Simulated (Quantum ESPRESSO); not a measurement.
# CsH (Fm-3m): modes at Γ and the response to a field, part 2 of 4

Aim: the zone-centre modes of CsH (Fm-3m).

Quantum ESPRESSO 7.5; DFT LDA, scalar-relativistic, plane waves, PseudoDojo norm-conserving pseudopotentials.

So far. Step 2 (A first look): A gap of 2.0 eV opens on this mesh, so the crystal is taken as an insulator; the start stands at -1.3 GPa. Step 4 (Ground state): The cell stands at 0.001 GPa, close enough for phonons.

The database entry behind the starting cell differs from later determinations by our own check (0.1 to 0.3 % short, probably kX units), so it need not match the best structure at ambient conditions.

**5. Linear response at Γ**

At q = 0 one unit cell holds all displacements; symmetry groups them into irreducible representations that are solved one by one. The response to a field gives ε∞ and the Born charges, which polar modes need.

ph.in

```
phonons
&INPUTPH
  prefix = 'x'
  outdir = './tmp'
  fildyn = 'g.dyn'
  tr2_ph = 1.0d-18
  epsil  = .true.
/
0.000000000000 0.000000000000 0.000000000000
```

Started as:

```sh
OMP_NUM_THREADS=1 mpirun -n 4 ph.x -nk 4 -in ph.in > ph.out
```

The program printed:

```text
[banners, grids, parts of the stress and lines that vanish by symmetry left out]
[banner, memory and clock lines left out]
Program PHONON v.7.5

     ./tmp/x.save/

     IMPORTANT: XC functional enforced from input :
     Exchange-correlation= PW
                           (   1   4   0   0   0   0   0)
     Any further DFT definition will be discarded
     Please, verify this is what you really want

     G-vector sticks info

     Reading collected, re-writing distributed wavefunctions in ./tmp/

     Number and degeneracy of irreps per q-point
       N         xq(1)         xq(2)         xq(3)   N irreps
       1   0.000000000   0.000000000   0.000000000       2
        3   3

     Calculation of q =    0.0000000   0.0000000   0.0000000

     phonons

     bravais-lattice index     =            2
     lattice parameter (alat)  =      11.5158  a.u.
     unit-cell volume          =     381.7889 (a.u.)^3
     number of atoms/cell      =            2
     number of atomic types    =            2
     kinetic-energy cut-off    =      81.0000  Ry
     charge density cut-off    =     324.0000  Ry
     convergence threshold     =      1.0E-18
     beta                      =       0.7000
     number of iterations used =            4
     Exchange-correlation= PW
                           (   1   4   0   0   0   0   0)

     celldm(1)=   11.51581  celldm(2)=    0.00000  celldm(3)=    0.00000
     celldm(4)=    0.00000  celldm(5)=    0.00000  celldm(6)=    0.00000

     crystal axes: (cart. coord. in units of alat)
               a(1) = ( -0.5000  0.0000  0.5000 )
               a(2) = (  0.0000  0.5000  0.5000 )
               a(3) = ( -0.5000  0.5000  0.0000 )

     reciprocal axes: (cart. coord. in units 2 pi/alat)
               b(1) = ( -1.0000 -1.0000  1.0000 )
               b(2) = (  1.0000  1.0000  1.0000 )
               b(3) = ( -1.0000  1.0000 -1.0000 )

     Atoms inside the unit cell:

     Cartesian axes

     site n.  atom      mass           positions (alat units)
        1  Cs    132.9055   tau(    1) = (    0.00000    0.00000    0.00000  )
        2  H       1.0080   tau(    2) = (   -0.50000    0.50000    0.50000  )

     Computing dynamical matrix for
                    q = (   0.0000000   0.0000000   0.0000000 )

     49 Sym.Ops. (with q -> -q+G )

     G cutoff = 1088.3638  (  37509 G-vectors)     FFT grid: ( 48, 48, 48)
     number of k points=    29
                       cart. coord. in units 2pi/alat
        k(    1) = (   0.0000000   0.0000000   0.0000000), wk =   0.0039062
        k(    2) = (  -0.1250000   0.1250000  -0.1250000), wk =   0.0312500
        k(    3) = (  -0.2500000   0.2500000  -0.2500000), wk =   0.0312500
        [... further k-points left out ...]

     PseudoPot. # 1 for Cs read from file:
     ./pseudo/Cs.upf
     Pseudo is Norm-conserving + core correction, Zval =  9.0
     Using radial grid of 2328 points,  8 beta functions with:
                l(1) =   0
                l(2) =   0
                l(3) =   1
                l(4) =   1
                l(5) =   2
                l(6) =   2
                l(7) =   3
                l(8) =   3

     PseudoPot. # 2 for H  read from file:
     ./pseudo/H.upf
     Pseudo is Norm-conserving, Zval =  1.0
     Using radial grid of 1180 points,  3 beta functions with:
                l(1) =   0
                l(2) =   0
                l(3) =   1

     Mode symmetry, O_h (m-3m)  point group:

     Electric field:
     Dielectric constant
     Born effective charges as d Force / d E

     Atomic displacements:
     There are    2 irreducible representations

     Representation     1      3 modes -  To be done

     Representation     2      3 modes -  To be done

     Alpha used in Ewald sum =   2.8000

     Electric Fields Calculation

      iter #   1   av.it.:   5.5
      thresh= 1.000E-02 alpha_mix =  0.700 |ddv_scf|^2 =  3.056E-08

      iter #   2   av.it.:  12.2
      thresh= 1.748E-05 alpha_mix =  0.700 |ddv_scf|^2 =  3.329E-09

      iter #   3   av.it.:  12.1
      thresh= 5.770E-06 alpha_mix =  0.700 |ddv_scf|^2 =  3.413E-11

      iter #   4   av.it.:  12.0
      thresh= 5.842E-07 alpha_mix =  0.700 |ddv_scf|^2 =  1.430E-12

      iter #   5   av.it.:  12.0
      thresh= 1.196E-07 alpha_mix =  0.700 |ddv_scf|^2 =  4.011E-15

      iter #   6   av.it.:  12.6
      thresh= 6.333E-09 alpha_mix =  0.700 |ddv_scf|^2 =  4.078E-18

      iter #   7   av.it.:  12.3
      thresh= 2.019E-10 alpha_mix =  0.700 |ddv_scf|^2 =  2.017E-19

     End of electric fields calculation

          Dielectric constant in cartesian axis

          (       3.603185557      -0.000000000       0.000000000 )
          (       0.000000000       3.603185557       0.000000000 )
          (       0.000000000       0.000000000       3.603185557 )

          Effective charges (d Force / dE) in cartesian axis without acoustic sum rule applied (asr)

           atom    1  Cs    Mean Z*:        1.14986
      Ex  (        1.14986        0.00000       -0.00000 )
      Ey  (        0.00000        1.14986        0.00000 )
      Ez  (       -0.00000        0.00000        1.14986 )
           atom    2  H     Mean Z*:       -1.15039
      Ex  (       -1.15039       -0.00000       -0.00000 )
      Ey  (       -0.00000       -1.15039        0.00000 )
      Ez  (       -0.00000        0.00000       -1.15039 )

          Effective charges Sum: Mean:       -0.00053
             -0.00053       -0.00000       -0.00000
              0.00000       -0.00053        0.00000
             -0.00000        0.00000       -0.00053

          Effective charges (d Force / dE) in cartesian axis with asr applied:
           atom    1  Cs    Mean Z*:        1.15012
      E*x (        1.15012        0.00000       -0.00000 )
      E*y (        0.00000        1.15012        0.00000 )
      E*z (       -0.00000        0.00000        1.15012 )
           atom    2  H     Mean Z*:       -1.15012
      E*x (       -1.15012       -0.00000        0.00000 )
      E*y (       -0.00000       -1.15012       -0.00000 )
      E*z (        0.00000       -0.00000       -1.15012 )

     Representation #   1 modes #   1   2   3

     Self-consistent Calculation

      iter #   1   av.it.:   3.0
      thresh= 1.000E-02 alpha_mix =  0.700 |ddv_scf|^2 =  2.750E-09

      iter #   2   av.it.:  12.3
      thresh= 5.244E-06 alpha_mix =  0.700 |ddv_scf|^2 =  7.066E-11

      iter #   3   av.it.:  12.7
      thresh= 8.406E-07 alpha_mix =  0.700 |ddv_scf|^2 =  5.953E-12

      iter #   4   av.it.:  12.6
      thresh= 2.440E-07 alpha_mix =  0.700 |ddv_scf|^2 =  2.990E-14

      iter #   5   av.it.:  12.7
      thresh= 1.729E-08 alpha_mix =  0.700 |ddv_scf|^2 =  2.160E-16

      iter #   6   av.it.:  12.3
      thresh= 1.470E-09 alpha_mix =  0.700 |ddv_scf|^2 =  3.357E-18

      iter #   7   av.it.:  12.6
      thresh= 1.832E-10 alpha_mix =  0.700 |ddv_scf|^2 =  3.473E-20

     End of self-consistent calculation

     Convergence has been achieved

     Representation #   2 modes #   4   5   6

     Self-consistent Calculation

      iter #   1   av.it.:   6.0
      thresh= 1.000E-02 alpha_mix =  0.700 |ddv_scf|^2 =  9.350E-08

      iter #   2   av.it.:  12.4
      thresh= 3.058E-05 alpha_mix =  0.700 |ddv_scf|^2 =  8.102E-09

      iter #   3   av.it.:  12.5
      thresh= 9.001E-06 alpha_mix =  0.700 |ddv_scf|^2 =  1.043E-10

      iter #   4   av.it.:  12.4
      thresh= 1.021E-06 alpha_mix =  0.700 |ddv_scf|^2 =  7.868E-14

      iter #   5   av.it.:  12.3
      thresh= 2.805E-08 alpha_mix =  0.700 |ddv_scf|^2 =  1.811E-15

      iter #   6   av.it.:  12.4
      thresh= 4.256E-09 alpha_mix =  0.700 |ddv_scf|^2 =  1.738E-17

      iter #   7   av.it.:  12.6
      thresh= 4.168E-10 alpha_mix =  0.700 |ddv_scf|^2 =  1.933E-19

     End of self-consistent calculation

     Convergence has been achieved

     Number of q in the star =    1
     List of q in the star:
          1   0.000000000   0.000000000   0.000000000

          Dielectric constant in cartesian axis

          (       3.603185557      -0.000000000       0.000000000 )
          (       0.000000000       3.603185557       0.000000000 )
          (       0.000000000       0.000000000       3.603185557 )

          Effective charges (d Force / dE) in cartesian axis without acoustic sum rule applied (asr)

           atom    1  Cs    Mean Z*:        1.14986
      Ex  (        1.14986        0.00000       -0.00000 )
      Ey  (        0.00000        1.14986        0.00000 )
      Ez  (       -0.00000        0.00000        1.14986 )
           atom    2  H     Mean Z*:       -1.15039
      Ex  (       -1.15039       -0.00000       -0.00000 )
      Ey  (       -0.00000       -1.15039        0.00000 )
      Ez  (       -0.00000        0.00000       -1.15039 )

          Effective charges Sum: Mean:       -0.00053
             -0.00053       -0.00000       -0.00000
              0.00000       -0.00053        0.00000
             -0.00000        0.00000       -0.00053

          Effective charges (d Force / dE) in cartesian axis with asr applied:
           atom    1  Cs    Mean Z*:        1.15012
      E*x (        1.15012        0.00000       -0.00000 )
      E*y (        0.00000        1.15012        0.00000 )
      E*z (       -0.00000        0.00000        1.15012 )
           atom    2  H     Mean Z*:       -1.15012
      E*x (       -1.15012       -0.00000        0.00000 )
      E*y (       -0.00000       -1.15012       -0.00000 )
      E*z (        0.00000       -0.00000       -1.15012 )

     Diagonalizing the dynamical matrix

     q = (    0.000000000   0.000000000   0.000000000 )

 **************************************************************************
     freq (    1) =       0.018730 [THz] =       0.624765 [cm-1]
     freq (    2) =       0.018730 [THz] =       0.624765 [cm-1]
     freq (    3) =       0.018730 [THz] =       0.624765 [cm-1]
     freq (    4) =      13.576473 [THz] =     452.862402 [cm-1]
     freq (    5) =      13.576473 [THz] =     452.862402 [cm-1]
     freq (    6) =      13.576473 [THz] =     452.862402 [cm-1]
 **************************************************************************

     Mode symmetry, O_h (m-3m)  point group:

     freq (   1-   3) =          0.6  [cm-1]   --> T_1u G_15  G_4- I
     freq (   4-   6) =        452.9  [cm-1]   --> T_1u G_15  G_4- I
```

It took 98 s on 4 MPI ranks of Arm Neoverse V1, shared host.

Numbers from this step:

```yaml
miss_of_the_charge_sum_rule: 5.30e-4 e
largest_acoustic_frequency_at_the_zone_centre_before_the_sum_rule: 0.62 cm⁻¹
highest_optical_zone_centre_mode_no_lo_to_term: 452.9 cm⁻¹
lowest_optical_zone_centre_mode: 452.9 cm⁻¹
mean_high_frequency_dielectric_constant: 3.603
largest_born_charge_in_size_third_of_the_trace: 1.150 e
```

Born charge (rows field, columns displacement), before the sum rule (e), principal values of the symmetric part by kind of site:

```tsv
atom	atoms with these values	low	middle	high	mean
Cs1	1	1.15	1.15	1.15	1.15
H2	1	-1.15	-1.15	-1.15	-1.15
```

In full for Cs1:

```
1.15 0.00 0.00
0.00 1.15 0.00
0.00 0.00 1.15
```

High-frequency dielectric tensor:

```
3.60 0.00 0.00
0.00 3.60 0.00
0.00 0.00 3.60
```

The acoustic modes at Γ come out as far as 0.6 cm⁻¹ from zero, where they should vanish, a small numerical error; the Born charges miss their sum rule by 5.3e-4 e, which is good.

**6. Zone-centre analysis**

A rigid shift of the crystal must cost nothing, but grids and finite bases break this; the acoustic sum rule is imposed before the matrix is diagonalised again. With Born charges the intensities follow, and the static dielectric tensor.

dynmat.in

```
&INPUT
  fildyn = 'g.dyn'
  asr    = 'simple'
  fileig = 'dynmat.eig'
  lperm  = .true.
/
```

Started as:

```sh
dynmat.x -in dynmat.in > dynmat.out
```

The program printed:

```text
[banner, memory and clock lines left out]
Program DYNMAT v.7.5

     Reading Dynamical Matrix from file g.dyn
     ...Force constants read
     ...epsilon and Z* read
     A direction for q was not specified:TO-LO splitting will be absent

     Polarizability (A^3 units)
     multiply by 0.535410 for Clausius-Mossotti correction
        11.719846    0.000000    0.000000
        -0.000000   11.719846    0.000000
         0.000000    0.000000   11.719846

     IR activities are in (D/A)^2/amu units

# mode   [cm-1]    [THz]      IR
    1     -0.00   -0.0000    0.0000
    2      0.00    0.0000    0.0000
    3      0.00    0.0000    0.0000
    4    452.84   13.5758   30.5055
    5    452.84   13.5758   30.5055
    6    452.84   13.5758   30.5055

Electronic dielectric permittivity tensor (relative, adimensional)
         3.603186    0.000000    0.000000
        -0.000000    3.603186    0.000000
         0.000000    0.000000    3.603186

 ... with zone-center polar mode contributions
         9.211242    0.000000    0.000000
         0.000000    9.211242    0.000000
         0.000000    0.000000    9.211242
```

It took 0.46 s on 1 thread.

Numbers from this step:

```yaml
highest_optical_zone_centre_mode_no_lo_to_term: 452.8 cm⁻¹
lowest_optical_zone_centre_mode: 452.8 cm⁻¹
mean_static_dielectric_constant: 9.211
```

Unit eigenvectors of the mass-weighted matrix after the sum rule; no LO-TO term. The modes at Γ (shares of kinetic energy by element, %):

```tsv
mode	frequency (cm⁻¹)	symmetry	Cs %	H %
1	0.0	acoustic	99	1
2	0.0	acoustic	99	1
3	0.0	acoustic	99	1
4	452.8	T1u	1	99
5	452.8	T1u	1	99
6	452.8	T1u	1	99
```

Displacements in mode 5 (452.8 cm⁻¹), the largest set to 1:
```
Cs1  0.00  0.00 -0.01
H2   0.00  0.00  1.00
```

Degenerate modes summed, no LO-TO term. Lines of the infrared spectrum (strongest = 100):

```tsv
position (cm⁻¹)	lines merged	label	IR intensity, relative
453	3	T1u	100
```

Static dielectric tensor (ions relaxed, fixed cell):

```
9.21 0.00 0.00
0.00 9.21 0.00
0.00 0.00 9.21
```

The rule moves no optical mode by more than 0.1 cm⁻¹.

**7. Modes along a direction of q (1 0 0)**

A longitudinal polar mode sets up a macroscopic field that stiffens it; the term hangs on the direction from which q goes to zero.

dynmat.in

```
&INPUT
  fildyn = 'g.dyn'
  asr    = 'simple'
  fileig = 'dynmat.eig'
  q(1)   = 1.0
  q(2)   = 0.0
  q(3)   = 0.0
/
```

Started as:

```sh
dynmat.x -in dynmat.in > dynmat.out
```

The program printed:

```text
[banner, memory and clock lines left out]
Program DYNMAT v.7.5

     Reading Dynamical Matrix from file g.dyn
     ...Force constants read
     ...epsilon and Z* read

     Polarizability (A^3 units)
     multiply by 0.535410 for Clausius-Mossotti correction
        11.719846    0.000000    0.000000
        -0.000000   11.719846    0.000000
         0.000000    0.000000   11.719846

     IR activities are in (D/A)^2/amu units

# mode   [cm-1]    [THz]      IR
    1     -0.00   -0.0000    0.0000
    2      0.00    0.0000    0.0000
    3      0.00    0.0000    0.0000
    4    452.84   13.5758   30.5055
    5    452.84   13.5758   30.5055
    6    724.04   21.7061   30.5055
```

Run time: 0.45 s. Hardware: 1 thread.

Numbers from this step:

```
highest mode moved by the LO-TO term : 724.0 cm⁻¹
```

Zone-centre frequencies as printed; negative means imaginary. Modes:

```tsv
mode	frequency (cm⁻¹)
1	0
2	0
3	0
4	452.8
5	452.8
6	724
```

The field moves one mode, from 453 to 724 cm⁻¹; the others stay.

**8. Self-consistent run for the response, volume × 0.94**

Bonds stiffen under compression, so frequencies follow the volume; the atoms are not relaxed anew.

scf.in

```
&CONTROL
  calculation = 'scf'
  prefix      = 'x'
  outdir      = './tmp'
  pseudo_dir  = './pseudo'
  tprnfor     = .true.
  tstress     = .true.
/
&SYSTEM
  ibrav       = 2
  celldm(1)   = 11.28072551
  nat         = 2
  ntyp        = 2
  ecutwfc     = 81.0
  occupations = 'fixed'
  nbnd        = 7
/
&ELECTRONS
  conv_thr         = 1.0d-12
  mixing_beta      = 0.7
  electron_maxstep = 100
/
ATOMIC_SPECIES
 Cs    132.9055  Cs.upf
 H       1.0080  H.upf
ATOMIC_POSITIONS crystal
 Cs     0.000000000   0.000000000   0.000000000
 H      0.500000000   0.500000000   0.500000000
K_POINTS automatic
 8 8 8 0 0 0
```

Started as:

```sh
OMP_NUM_THREADS=1 mpirun -n 4 pw.x -nk 4 -in scf.in > scf.out
```

The program printed:

```text
[banners, grids, parts of the stress and lines that vanish by symmetry left out]
[banner, memory and clock lines left out]
Program PWSCF v.7.5

[...]
kinetic-energy cutoff     =      81.0000  Ry
     charge density cutoff     =     324.0000  Ry
     scf convergence threshold =      1.0E-12
[...]
Exchange-correlation= SLA  PW   NOGX NOGC
                           (   1   4   0   0   0   0   0)
[...]
48 Sym. Ops., with inversion, found
[...]
number of k points=    29
[...]
End of self-consistent calculation
[...]
highest occupied, lowest unoccupied level (ev):     4.9002    6.5370
!    total energy              =     -48.05603581 Ry
[...]
convergence has been achieved in  12 iterations
[...]
atom    1 type  1   force =     0.00000000    0.00000000    0.00000000
     atom    2 type  2   force =     0.00000000    0.00000000    0.00000000
     Total force =     0.000000     Total SCF correction =     0.000000
[...]
total   stress  (Ry/bohr**3)                   (kbar)     P=        8.30
[...]
XML data file, charge density, pseudopotentials, collected wavefunctions
```

Wall time 8 s (4 MPI ranks).

This step gave:

```
volume per atom   : 26.59 Å³
pressure          : 0.8300 GPa
gap on the k-mesh : 1.637 eV
```

(Part 2 of 4 ends here.)

[Host names and launcher messages were left out of these logs when they were recorded.]

[Logs are printed without paths, hosts, clocks, repeated set-up lines and the standing remarks that a program may print on its own settings, such as how far it seeks lower states.]

[Hosts, paths, dates, database ids (printed as entryN), source tags and the programs' standing remarks are cut or masked in the printed files.]
